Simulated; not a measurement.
# SiC/AlN/ZrB2: a contact from a semiconductor to a metal, part 2 of 5

Aim: where the metal's Fermi level sits in the semiconductor's gap in SiC/AlN/ZrB2, and what the stack passes. The semiconductor is SiC zinc blende(111), undoped, with its far face capped by hydrogen, and the metal is ZrB2 AlB2(0001), with AlN zinc blende(111) between them (whole bilayers). After relaxation the nearest pair at the metal is Zr–Al at 3.28 Å, at a slant. The common net has a side of 3.104 Å, which strains the semiconductor by +0.2 %, the layer between by -0.2 % and the metal by -2.4 %, against typed lattice constants near PBE's. The first steps treat the bulk crystals alone.

PBE DFT, plane waves, PAW files (the session's first sound run).

So far: Starting point; Layer spacing of the electrode, 6 atoms, electrode SiC zinc blende(111).

### 3. The strained electrode, 3 atoms, electrode ZrB2 AlB2(0001)

System of this step: ZrB2. The structure is hexagonal, space group P6/mmm (No. 191). The conventional cell has a = 3.104 Å, b = 3.104 Å, c = 3.609 Å, α = 90.00°, β = 90.00°, γ = 120.00°. Nearest to Zr lie 12 B at 2.54 Å. Nearest to B lie 3 B at 1.79 Å and 6 Zr at 2.54 Å. Farther neighbours are not listed.

The electrode is held to the junction's net and relaxed along the normal; its spacing is used for the ideal lead layers.

File input.yaml:

```yaml
crystal:
  lattice:
    - [3.104, 0.0, 0.0]
    - [-1.552, 2.6881428533, 0.0]
    - [0.0, 0.0, 3.6093899371]
  atoms:
    - { symbol: Zr, position: [0.0, 0.0, 0.0] }
    - { symbol: B, position: [0.3333333333, 0.6666666667, 0.5] }
    - { symbol: B, position: [0.6666666667, 0.3333333333, 0.5] }
kpoints:
  mp_grid: { grid: [12, 12, 9] }
scf:
  occupations: { method: fermi_dirac, width: 0.1 }
  max_iter: 150
hamiltonian:
  xc: pbe
relax:
  f_tol: 0.01
  max_steps: 40
  cell: { fix: [a, b, angles] }
```

On the command line:

```sh
> dft run input.yaml --threads 4 --pin off --max-ram 16384MiB --backend cpu --events-out ev --progress --plain --runs-dir out
```

Numbers of over 12 decimals in the logs are rounded to 6 here.

Log:

```text
[...]
Crystal: 3 atoms, lattice volume = 30.117 Å³
Basis set: ecut = 420 eV, 565 PW (Γ), exchange–correlation on 48×48×50 points (8 copies of the dense FFT grid, shifted against one another)
Bands: 13, of which v1, the nominal top of the filled ones, is band 9 counted from 1 (8 counted from 0)
Symmetry: 24 space group operations
[...]
k-points: 95 of 1296
[...]
SCF iter   1: F=—  HF=-4498.676583 eV  |F-HF|=—  |Δ(HF+E_count)|=         —  Δρ=1.20e-3  dr2=1.98e-4  ethr=1.77e-3  ⟨swp⟩=4.8  Hψ=6023  notcnv=0
[...]
SCF iter   6: F=-4498.676581 eV  HF=-4498.676581 eV  |F-HF|=2.59e-9  |Δ(HF+E_count)|=   8.23e-9  Δρ=4.02e-6  dr2=3.38e-9  ethr=1.79e-10  ⟨swp⟩=1.3  Hψ=3772  notcnv=0
SCF 1 converged in 6 iterations: F = -4498.676581 eV  dr2 = 3.38e-9
[...]
relax step   1: F+E_penalty+E_count = -4498.67658144 eV  Δ(F+E_penalty+E_count) = +0.000e0 eV  max|allowed force component| = 1.419e-16 eV/Å  Δτ_max = 0.0000 Å  P = +6.738 GPa  Ω = 30.117 Å³  fix = [a, b, alpha, beta, gamma]  reactions: a +11.655, b +11.655 GPa  (6 SCF iters, dr2 threshold 1.00e-7 eV, accepted)
Crystal: 3 atoms, lattice volume = 29.745 Å³
Basis set: ecut = 420 eV, 563 PW (Γ), exchange–correlation on 48×48×50 points (8 copies of the dense FFT grid, shifted against one another)
[...]
SCF iter   6: F=-4498.677714 eV  HF=-4498.677714 eV  |F-HF|=3.64e-12  |Δ(HF+E_count)|=  4.00e-11  Δρ=2.42e-7  dr2=1.29e-11  ethr=1.27e-12  ⟨swp⟩=1.0  Hψ=3622  notcnv=0
SCF 2 converged in 6 iterations: F = -4498.677714 eV  dr2 = 1.29e-11
relax step   2: F+E_penalty+E_count = -4498.67771367 eV  Δ(F+E_penalty+E_count) = -1.132e-3 eV  max|allowed force component| = 1.665e-16 eV/Å  Δτ_max = 0.0000 Å  P = +9.814 GPa  Ω = 29.745 Å³  energy of the carried Pulay correction = +4.955e-4 eV  fix = [a, b, alpha, beta, gamma]  reactions: a +13.412, b +13.412 GPa  (6 SCF iters, dr2 threshold 3.00e-7 eV, accepted)
Crystal: 3 atoms, lattice volume = 29.915 Å³
[...]
SCF iter   6: F=-4498.678841 eV  HF=-4498.678841 eV  |F-HF|=9.09e-13  |Δ(HF+E_count)|=  1.46e-11  Δρ=1.06e-7  dr2=2.94e-12  ethr=1.00e-12  ⟨swp⟩=1.0  Hψ=2911  notcnv=0
SCF 3 converged in 6 iterations: F = -4498.678841 eV  dr2 = 2.94e-12
relax step   3: F+E_penalty+E_count = -4498.67884067 eV  Δ(F+E_penalty+E_count) = -1.127e-3 eV  max|allowed force component| = 4.996e-16 eV/Å  Δτ_max = 0.0000 Å  P = +8.375 GPa  Ω = 29.915 Å³  energy of the carried Pulay correction = +2.676e-4 eV  fix = [a, b, alpha, beta, gamma]  reactions: a +12.590, b +12.590 GPa  (6 SCF iters, dr2 threshold 3.00e-7 eV, accepted)
[...]
relax step   4: F+E_penalty+E_count = -4498.67884587 eV  Δ(F+E_penalty+E_count) = -5.197e-6 eV  max|allowed force component| = 5.181e-16 eV/Å  Δτ_max = 0.0000 Å  P = +8.404 GPa  Ω = 29.912 Å³  energy of the carried Pulay correction = +2.723e-4 eV  fix = [a, b, alpha, beta, gamma]  reactions: a +12.606, b +12.606 GPa  (6 SCF iters, dr2 threshold 7.34e-9 eV, accepted)
Basis set: ecut = 420 eV, 563 PW (Γ), exchange–correlation on 48×48×48 points (8 copies of the dense FFT grid, shifted against one another)
[...]
SCF iter   8: F=-4498.678583 eV  HF=-4498.678583 eV  |F-HF|=3.64e-12  |Δ(HF+E_count)|=  9.09e-13  Δρ=2.32e-10  dr2=1.75e-17  ethr=1.00e-12  ⟨swp⟩=2.0  Hψ=3203  notcnv=0
SCF 5 converged in 8 iterations: F = -4498.678583 eV  dr2 = 1.75e-17
relax step   5: F+E_penalty+E_count = -4498.67858313 eV  Δ(F+E_penalty+E_count) = +2.627e-4 eV  max|allowed force component| = 5.181e-16 eV/Å  Δτ_max = 0.0000 Å  P = +8.394 GPa  Ω = 29.912 Å³  fix = [a, b, alpha, beta, gamma]  reactions: a +12.601, b +12.601 GPa  stress off target by 1.97e-2 GPa on what of the cell is left free  SCF on the basis re-selected at this cell (its energy is not comparable with the rows above)  (8 SCF iters)
[...]
SCF converged after 8 iterations
Free energy (F): -4498.678583 eV
[...]
Internal energy: -4498.670673 eV  (E = F + TS)
E sigma→0 (E₀):  -4498.674628 eV
Entropy (-TS):   -0.007910 eV (-2.637 meV/atom)
Fermi energy:    16.266396 eV
[...]
--- Stress (GPa, compression-positive) ---
       12.601044       0.000000       0.000000
        0.000000      12.601044       0.000000
        0.000000       0.000000      -0.019746
  P = ⅓ Tr σ = 8.3941 GPa (83.941 kbar)
--- Relaxed structure (4 steps of the walk, 4 accepted, 1 SCFs on fresh bases) ---
[...]
cell:  # Å, volume = 29.9120 Å³
    - [3.104000, 0, 0.0]
    - [-1.552000, 2.688143, 0.0]
    - [0.0, 0.0, 3.584854]
  atoms:
    - { symbol: Zr, position: [0, 0, 0.0] }
    - { symbol: B, position: [0.333333, 0.666667, 0.500000] }
    - { symbol: B, position: [0.666667, 0.333333, 0.500000] }
```

Run time: 3.1 s. Hardware: 4 threads of Arm Neoverse V2, shared host; peak memory 0.35 GiB.

Step by step:

| step | energy less that of the first step (eV) | largest force component (eV/Å) | pressure (GPa) | volume (Å³) |
| --- | --- | --- | --- | --- |
| 1 | 0.0000 | 0.0000 | 6.74 | 30.12 |
| 2 | -0.0011 | 0.0000 | 9.81 | 29.75 |
| 3 | -0.0023 | 0.0000 | 8.38 | 29.92 |
| 4 | -0.0023 | 0.0000 | 8.40 | 29.91 |
| 5* | -0.0020 | 0.0000 | 8.39 | 29.91 |

Relaxation steps marked * repeat the geometry before them on a plane-wave basis chosen anew for their cell, so energy and pressure can jump there.

Forces are held to the 24 operations that the run works with; a distortion that breaks them can't arise in this run.

| conventional cell, symmetrised | before | after | change |
| --- | --- | --- | --- |
| a (Å) | 3.104 | 3.104 | -0.0 % |
| b (Å) | 3.104 | 3.104 | -0.0 % |
| c (Å) | 3.609 | 3.585 | -0.7 % |
| volume (Å³/atom) | 10.04 | 9.97 | -0.7 % |

The relaxed structure:

```xyz
3
Lattice="3.1040 0.0000 0.0000 -1.5520 2.6881 0.0000 0.0000 0.0000 3.5849" Properties=species:S:1:pos:R:3 pbc="T T T"
Zr    0.0000    0.0000    0.0000
B     0.0000    1.7921    1.7924
B     1.5520    0.8960    1.7924
```

Numbers from this step:

```yaml
free_energy: -4498.6786 eV
fermi_energy: 16.27 eV
pressure: 8.394 GPa
```

### 4. Relaxing the interfaces

System of this step: SiC/AlN/ZrB2. The cell holds 20 atoms: 3 C, 3 Si, 3 N, 3 Al, 3 Zr, 4 B and 1 H. Its edges and angles: a = 3.104 Å, b = 3.104 Å, c = 38.913 Å, α = 90.0°, β = 90.0°, γ = 120.0°. Vacuum lies along c.

The bonds at the contact set its dipole, and with it the barrier heights, so the interface is relaxed first in a short slab. The dipole correction removes the field between the unlike outer faces.

File input.yaml:

```yaml
crystal:
  lattice:
    - [3.104, 0.0, 0.0]
    - [-1.552, 2.6881428533, 0.0]
    - [0.0, 0.0, 38.913211785]
  atoms:
    - { symbol: C, position: [0.0, 0.0, 0.205585703] }
    - { symbol: Si, position: [0.33333333, 0.66666667, 0.2218068411] }
    - { symbol: C, position: [0.33333333, 0.66666667, 0.2704702555] }
    - { symbol: Si, position: [0.66666667, 0.33333333, 0.2866913936] }
    - { symbol: C, position: [0.66666667, 0.33333333, 0.335354808] }
    - { symbol: Si, position: [0.0, 0.0, 0.3515759461] }
    - { symbol: "N", position: [0.0, 0.0, 0.3996316042] }
    - { symbol: Al, position: [0.33333333, 0.66666667, 0.4159788557] }
    - { symbol: "N", position: [0.33333333, 0.66666667, 0.4650206103] }
    - { symbol: Al, position: [0.66666667, 0.33333333, 0.4813678618] }
    - { symbol: "N", position: [0.66666667, 0.33333333, 0.5304096164] }
    - { symbol: Al, position: [0.0, 0.0, 0.5467568679] }
    - { symbol: Zr, position: [0.33333333, 0.66666667, 0.6089045551] }
    - { symbol: B, position: [0.66666667, 0.33333333, 0.6552819906] }
    - { symbol: B, position: [0.0, 0.0, 0.6552819906] }
    - { symbol: Zr, position: [0.33333333, 0.66666667, 0.7016594261] }
    - { symbol: B, position: [0.66666667, 0.33333333, 0.7480368615] }
    - { symbol: B, position: [0.0, 0.0, 0.7480368615] }
    - { symbol: Zr, position: [0.33333333, 0.66666667, 0.794414297] }
    - { symbol: H, position: [0.0, 0.0, 0.1773176688] }
kpoints:
  mp_grid: { grid: [8, 8, 1] }
scf:
  occupations: { method: fermi_dirac, width: 0.1 }
  max_iter: 150
hamiltonian:
  xc: pbe
efield:
  axis: 3
  dipole_correction: true
relax:
  f_tol: 0.04
  max_steps: 60
output:
  forces: true
```

Log:

```text
[...]
Crystal: 20 atoms, lattice volume = 324.692 Å³
Basis set: ecut = 420 eV, 6299 PW (Γ), exchange–correlation on 48×48×540 points (8 copies of the dense FFT grid, shifted against one another)
Bands: 69, of which v1, the nominal top of the filled ones, is band 49 counted from 1 (48 counted from 0)
Symmetry: 6 space group operations
[...]
k-points: 10 of 64 (time reversal used)
[...]
SCF iter   1: F=—  HF=-18629.812069 eV  |F-HF|=—  |Δ(HF+E_count)|=         —  Δρ=9.25e-3  dr2=2.26e1  ethr=1.77e-3  p=-0.051 e·Å  D=-2.87e-2 V/Å  ΔV_dip=1.12 eV  dr2_dipole=1.45e1  V_vac-E_F(+/−)=5.33/4.24 eV  ⟨swp⟩=10.8  Hψ=4251  notcnv=0  defer=37
efield: sawtooth ramp at fractional position 0.9359 (placed from the atoms, in the widest stretch of the axis that holds none; the zero of the levels goes with the place), width 0.1000; the density the first Hamiltonian is built on has a dipole p = -0.051 e·Å; the dipole correction subtracts the counter field D = -2.87e-2 V/Å, which shifts the + side's vacuum level by +1.12 eV against the − side's; the planar-averaged density in the ramp window peaks in size at 4.8e-4 e/Å³
[...]
SCF iter   2: F=—  HF=-18629.336972 eV  |F-HF|=—  |Δ(HF+E_count)|=   4.75e-1  Δρ=9.09e-3  dr2=3.09e0  ethr=1.77e-3  p=-0.010 e·Å  D=-5.59e-3 V/Å  ΔV_dip=0.22 eV  dr2_dipole=2.08e0  V_vac-E_F(+/−)=4.49/4.27 eV  ⟨swp⟩=4.0  Hψ=1213  notcnv=0  defer=73
[...]
SCF iter   9: F=-18629.016006 eV  HF=-18629.016014 eV  |F-HF|=8.34e-6  |Δ(HF+E_count)|=   2.78e-6  Δρ=3.14e-5  dr2=1.23e-5  ethr=4.12e-8  p=-0.106 e·Å  D=-5.90e-2 V/Å  ΔV_dip=2.30 eV  dr2_dipole=1.03e-8  V_vac-E_F(+/−)=4.50/2.20 eV  ⟨swp⟩=3.6  Hψ=2436  notcnv=0
WARN: efield: at this solve's end the planar-averaged density reaches 1.00e-4 e/Å³ inside the ramp window [0.9102, 0.0616] (bound 1e-5 e/Å³); the window's nearer edge stands 4.50 Å from this solve's nearest atom along the axis. Its work functions, free energy, forces, stress, dipole, levels and responses can be off, and this figure does not tell by how much. The cell may have no vacuum along `efield.axis`. A short vacuum, a low `basis.ecutwfc` or `basis.ecutrho_ratio` and negative occupations (`scf.occupations.method`) can put density there. See the manual's quickstart, § The vacuum guard
SCF 1 converged in 9 iterations: F = -18629.016006 eV  dr2 = 1.23e-5
[...]
relax step   1: F+E_penalty+E_count = -18629.01600568 eV  Δ(F+E_penalty+E_count) = +0.000e0 eV  max|allowed force component| = 2.097e0 eV/Å  Δτ_max = 0.0000 Å  (9 SCF iters, dr2 threshold 4.00e-5 eV, accepted)
[...]
SCF iter   1: F=—  HF=-18629.441187 eV  |F-HF|=—  |Δ(HF+E_count)|=         —  Δρ=7.26e-3  dr2=7.30e-1  ethr=7.60e-4  p=-0.106 e·Å  D=-5.90e-2 V/Å  ΔV_dip=2.30 eV  dr2_dipole=7.59e-3  V_vac-E_F(+/−)=4.54/2.24 eV  ⟨swp⟩=1.2  Hψ=2725  notcnv=0  defer=45
efield: sawtooth ramp at fractional position 0.9359 (handed on by an earlier solve), width 0.1000; the density the first Hamiltonian is built on has a dipole p = -0.106 e·Å; the dipole correction subtracts the counter field D = -5.90e-2 V/Å, which shifts the + side's vacuum level by +2.30 eV against the − side's; the planar-averaged density in the ramp window peaks in size at 8.2e-5 e/Å³
[...]
SCF iter   2: F=—  HF=-18629.404242 eV  |F-HF|=—  |Δ(HF+E_count)|=   3.69e-2  Δρ=5.84e-3  dr2=3.63e-1  ethr=7.53e-4  p=-0.130 e·Å  D=-7.27e-2 V/Å  ΔV_dip=2.83 eV  dr2_dipole=2.80e-4  V_vac-E_F(+/−)=4.38/1.55 eV  ⟨swp⟩=5.1  Hψ=1549  notcnv=0  defer=50
[...]
SCF iter   6: F=-18629.322035 eV  HF=-18629.322025 eV  |F-HF|=9.66e-6  |Δ(HF+E_count)|=   2.34e-5  Δρ=8.19e-5  dr2=2.19e-5  ethr=1.03e-7  p=-0.111 e·Å  D=-6.18e-2 V/Å  ΔV_dip=2.40 eV  dr2_dipole=4.52e-7  V_vac-E_F(+/−)=4.45/2.05 eV  ⟨swp⟩=3.1  Hψ=2643  notcnv=0
[...]
SCF 2 converged in 6 iterations: F = -18629.322035 eV  dr2 = 2.19e-5
relax step   2: F+E_penalty+E_count = -18629.32203511 eV  Δ(F+E_penalty+E_count) = -3.060e-1 eV  max|allowed force component| = 9.528e-1 eV/Å  Δτ_max = 0.1946 Å  (6 SCF iters, dr2 threshold 1.00e-4 eV, accepted)
SCF iter   1: F=—  HF=-18629.818255 eV  |F-HF|=—  |Δ(HF+E_count)|=         —  Δρ=1.60e-2  dr2=1.24e1  ethr=3.10e-3  p=-0.111 e·Å  D=-6.18e-2 V/Å  ΔV_dip=2.40 eV  dr2_dipole=2.77e0  V_vac-E_F(+/−)=4.51/2.11 eV  ⟨swp⟩=5.2  Hψ=2382  notcnv=0  defer=43
[...]
SCF iter   8: F=-18629.444841 eV  HF=-18629.444846 eV  |F-HF|=4.96e-6  |Δ(HF+E_count)|=   2.82e-5  Δρ=3.57e-5  dr2=1.68e-5  ethr=5.85e-8  p=-0.114 e·Å  D=-6.36e-2 V/Å  ΔV_dip=2.47 eV  dr2_dipole=4.98e-6  V_vac-E_F(+/−)=4.47/2.00 eV  ⟨swp⟩=4.0  Hψ=2867  notcnv=0
[...]
SCF 3 converged in 8 iterations: F = -18629.444841 eV  dr2 = 1.68e-5
relax step   3: F+E_penalty+E_count = -18629.44484068 eV  Δ(F+E_penalty+E_count) = -1.228e-1 eV  max|allowed force component| = 7.236e-1 eV/Å  Δτ_max = 0.1947 Å  (8 SCF iters, dr2 threshold 5.67e-5 eV, accepted)
[...]
relax step   4: F+E_penalty+E_count = -18629.38606884 eV  Δ(F+E_penalty+E_count) = +5.877e-2 eV  max|allowed force component| = 1.377e0 eV/Å  Δτ_max = 0.1232 Å  (6 SCF iters, dr2 threshold 1.00e-4 eV, rejected (line search))
[...]
relax step   5: F+E_penalty+E_count = -18629.48310386 eV  Δ(F+E_penalty+E_count) = -3.826e-2 eV  max|allowed force component| = 1.906e-1 eV/Å  Δτ_max = 0.0503 Å  (9 SCF iters, accepted)
[...]
relax step   6: F+E_penalty+E_count = -18629.48450538 eV  Δ(F+E_penalty+E_count) = -1.402e-3 eV  max|allowed force component| = 4.771e-2 eV/Å  Δτ_max = 0.0082 Å  (5 SCF iters, dr2 threshold 2.52e-6 eV, accepted)
SCF iter   1: F=—  HF=-18629.484706 eV  |F-HF|=—  |Δ(HF+E_count)|=         —  Δρ=1.74e-4  dr2=5.75e-4  ethr=1.12e-5  p=-0.114 e·Å  D=-6.35e-2 V/Å  ΔV_dip=2.47 eV  dr2_dipole=1.65e-6  V_vac-E_F(+/−)=4.47/2.00 eV  ⟨swp⟩=1.6  Hψ=930  notcnv=0  defer=63
[...]
SCF iter   6: F=-18629.484590 eV  HF=-18629.484590 eV  |F-HF|=8.50e-9  |Δ(HF+E_count)|=   1.46e-8  Δρ=1.58e-6  dr2=1.06e-8  ethr=1.03e-10  p=-0.114 e·Å  D=-6.35e-2 V/Å  ΔV_dip=2.47 eV  dr2_dipole=3.79e-9  V_vac-E_F(+/−)=4.47/2.00 eV  ⟨swp⟩=5.1  Hψ=2291  notcnv=0
[...]
SCF 7 converged in 6 iterations: F = -18629.484590 eV  dr2 = 1.06e-8
relax step   7: F+E_penalty+E_count = -18629.48459038 eV  Δ(F+E_penalty+E_count) = -8.500e-5 eV  max|allowed force component| = 1.658e-2 eV/Å  Δτ_max = 0.0029 Å  (6 SCF iters, accepted)
SCF converged after 6 iterations
Free energy (F): -18629.484590 eV
[...]
Internal energy: -18629.384064 eV  (E = F + TS)
E sigma→0 (E₀):  -18629.434327 eV
Entropy (-TS):   -0.100526 eV (-5.026 meV/atom)
Fermi energy:    7.067547 eV
Dipole field:    D = -0.063527 V/Å  (p = -0.113990 e·Å, saw-weighted, corrected)
Work function:   Φ+ = 4.4722 eV (in doubt: plateau slope 1.5e-2 eV/Å)   Φ− = 2.0026 eV
Levels:          The Fermi level and band energies are counted from a zero that moves with the ramp; work functions are not
Vacuum region:   at the solve's end the planar-averaged density reaches 1.33e-4 e/Å³ inside the ramp window [0.9102, 0.0616] (bound 1e-5 e/Å³)
[...]
--- Forces (eV/Å), atoms counted from 1 ---
  atom   1  C      0.00000000    -0.00000000     0.00115492
  atom   2  Si     0.00000000     0.00000000    -0.00037405
  atom   3  C      0.00000000    -0.00000000     0.00431362
  atom   4  Si     0.00000000     0.00000000    -0.00331210
  atom   5  C      0.00000000    -0.00000000    -0.00715156
  atom   6  Si     0.00000000     0.00000000     0.00868592
  atom   7  N     -0.00000000    -0.00000000    -0.01591036
  atom   8  Al     0.00000000     0.00000000     0.00958724
  atom   9  N      0.00000000    -0.00000000     0.00052956
  atom  10  Al     0.00000000     0.00000000    -0.00067743
  atom  11  N      0.00000000    -0.00000000     0.01658787
  atom  12  Al     0.00000000     0.00000000    -0.01143368
  atom  13  Zr    -0.00000000    -0.00000000    -0.00052327
  atom  14  B      0.00000000    -0.00000000     0.00021395
  atom  15  B      0.00000000     0.00000000    -0.00190978
  atom  16  Zr     0.00000000    -0.00000000     0.00013346
  atom  17  B      0.00000000    -0.00000000    -0.00013130
  atom  18  B      0.00000000     0.00000000     0.00069077
  atom  19  Zr    -0.00000000     0.00000000    -0.00012364
  atom  20  H      0.00000000     0.00000000    -0.00019289
  max |Σ_I F_I| component: 1.57e-4 eV/Å
--- Relaxed structure (7 steps of the walk, 6 accepted, 0 SCFs on fresh bases) ---
  F+E_penalty+E_count = -18629.48459038 eV   max|allowed force component| = 1.658e-2 eV/Å
  atoms:
    - { symbol: C, position: [1.2592681593950722e-17, -1.6540518500050216e-17, 0.204242] }
    - { symbol: Si, position: [0.333333, 0.666667, 0.219478] }
    - { symbol: C, position: [0.333333, 0.666667, 0.268258] }
    - { symbol: Si, position: [0.666667, 0.333333, 0.284194] }
    - { symbol: C, position: [0.666667, 0.333333, 0.333267] }
    - { symbol: Si, position: [1.2159000754201976e-17, -1.7407880179547708e-17, 0.348613] }
    - { symbol: N, position: [1.1671567631284936e-17, -1.8382746425381788e-17, 0.394849] }
    - { symbol: Al, position: [0.333333, 0.666667, 0.412793] }
    - { symbol: N, position: [0.333333, 0.666667, 0.460427] }
    - { symbol: Al, position: [0.666667, 0.333333, 0.478459] }
    - { symbol: N, position: [0.666667, 0.333333, 0.526203] }
    - { symbol: Al, position: [1.2604081442194568e-17, -1.6517718803562524e-17, 0.545456] }
    - { symbol: Zr, position: [0.333333, 0.666667, 0.615989] }
    - { symbol: B, position: [0.666667, 0.333333, 0.660642] }
    - { symbol: B, position: [1.4403426794088287e-17, -1.2919028099775088e-17, 0.660698] }
    - { symbol: Zr, position: [0.333333, 0.666667, 0.706795] }
    - { symbol: B, position: [0.666667, 0.333333, 0.753020] }
    - { symbol: B, position: [1.4284064686470964e-17, -1.3157752315009733e-17, 0.753008] }
    - { symbol: Zr, position: [0.333333, 0.666667, 0.797379] }
    - { symbol: H, position: [1.2550277217348045e-17, -1.662532725325557e-17, 0.175816] }
```

Elapsed: 32 s, on 4 threads; peak memory 0.92 GiB.

This run has no spin polarisation although its electron count is odd.

Step by step:

```csv
step,energy less that of the first step (eV),largest force component (eV/Å)
1,0.0000,2.0972
2,-0.3060,0.9528
3,-0.4288,0.7236
4,-0.3701,1.3767
5,-0.4671,0.1906
6,-0.4685,0.0477
7,-0.4686,0.0166
```

Relaxation step 4 was tried and not accepted.

Forces are held to the 6 operations that the run works with; a distortion that breaks them can't arise in this run.

The atoms that moved most (Å):

```
atom     dx     dy      dz  length
Zr13  0.000  0.000   0.276   0.276
 B15  0.000  0.000   0.211   0.211
 B14  0.000  0.000   0.209   0.209
Zr16  0.000  0.000   0.200   0.200
 B17  0.000  0.000   0.194   0.194
 B18  0.000  0.000   0.193   0.193
  N7  0.000  0.000  -0.186   0.186
  N9  0.000  0.000  -0.179   0.179
```

The relaxed structure:

```cif
data_structure
_symmetry_space_group_name_H-M 'P 1'
_symmetry_Int_Tables_number 1
_cell_length_a 3.1040
_cell_length_b 3.1040
_cell_length_c 38.9132
_cell_angle_alpha 90.000
_cell_angle_beta 90.000
_cell_angle_gamma 120.000
_cell_volume 324.69
loop_
_atom_site_label
_atom_site_type_symbol
_atom_site_fract_x
_atom_site_fract_y
_atom_site_fract_z
_atom_site_occupancy
C1 C 0.00000 0.00000 0.20424 1
Si2 Si 0.33333 0.66667 0.21948 1
C3 C 0.33333 0.66667 0.26826 1
Si4 Si 0.66667 0.33333 0.28419 1
C5 C 0.66667 0.33333 0.33327 1
Si6 Si 0.00000 0.00000 0.34861 1
N7 N 0.00000 0.00000 0.39485 1
Al8 Al 0.33333 0.66667 0.41279 1
N9 N 0.33333 0.66667 0.46043 1
Al10 Al 0.66667 0.33333 0.47846 1
N11 N 0.66667 0.33333 0.52620 1
Al12 Al 0.00000 0.00000 0.54546 1
Zr13 Zr 0.33333 0.66667 0.61599 1
B14 B 0.66667 0.33333 0.66064 1
B15 B 0.00000 0.00000 0.66070 1
Zr16 Zr 0.33333 0.66667 0.70679 1
B17 B 0.66667 0.33333 0.75302 1
B18 B 0.00000 0.00000 0.75301 1
Zr19 Zr 0.33333 0.66667 0.79738 1
H20 H 0.00000 0.00000 0.17582 1
```

Numbers from this step:

```yaml
free_energy: -18629.4846 eV
fermi_energy: 7.068 eV
```

The largest force component on a free atom ends at 0.017 eV/Å. At one or more of this run's solves the program warned of density in the dipole ramp over its bound, where dipole, forces and levels can be off.

(Continued in part 3 of 5.)

[Logs are printed without paths, hosts, clocks, repeated set-up lines and the standing remarks that a program may print on its own settings, such as how far it seeks lower states.]

[Hosts, paths, dates, database ids (printed as entryN), source tags and the programs' standing remarks are cut or masked in the printed files.]
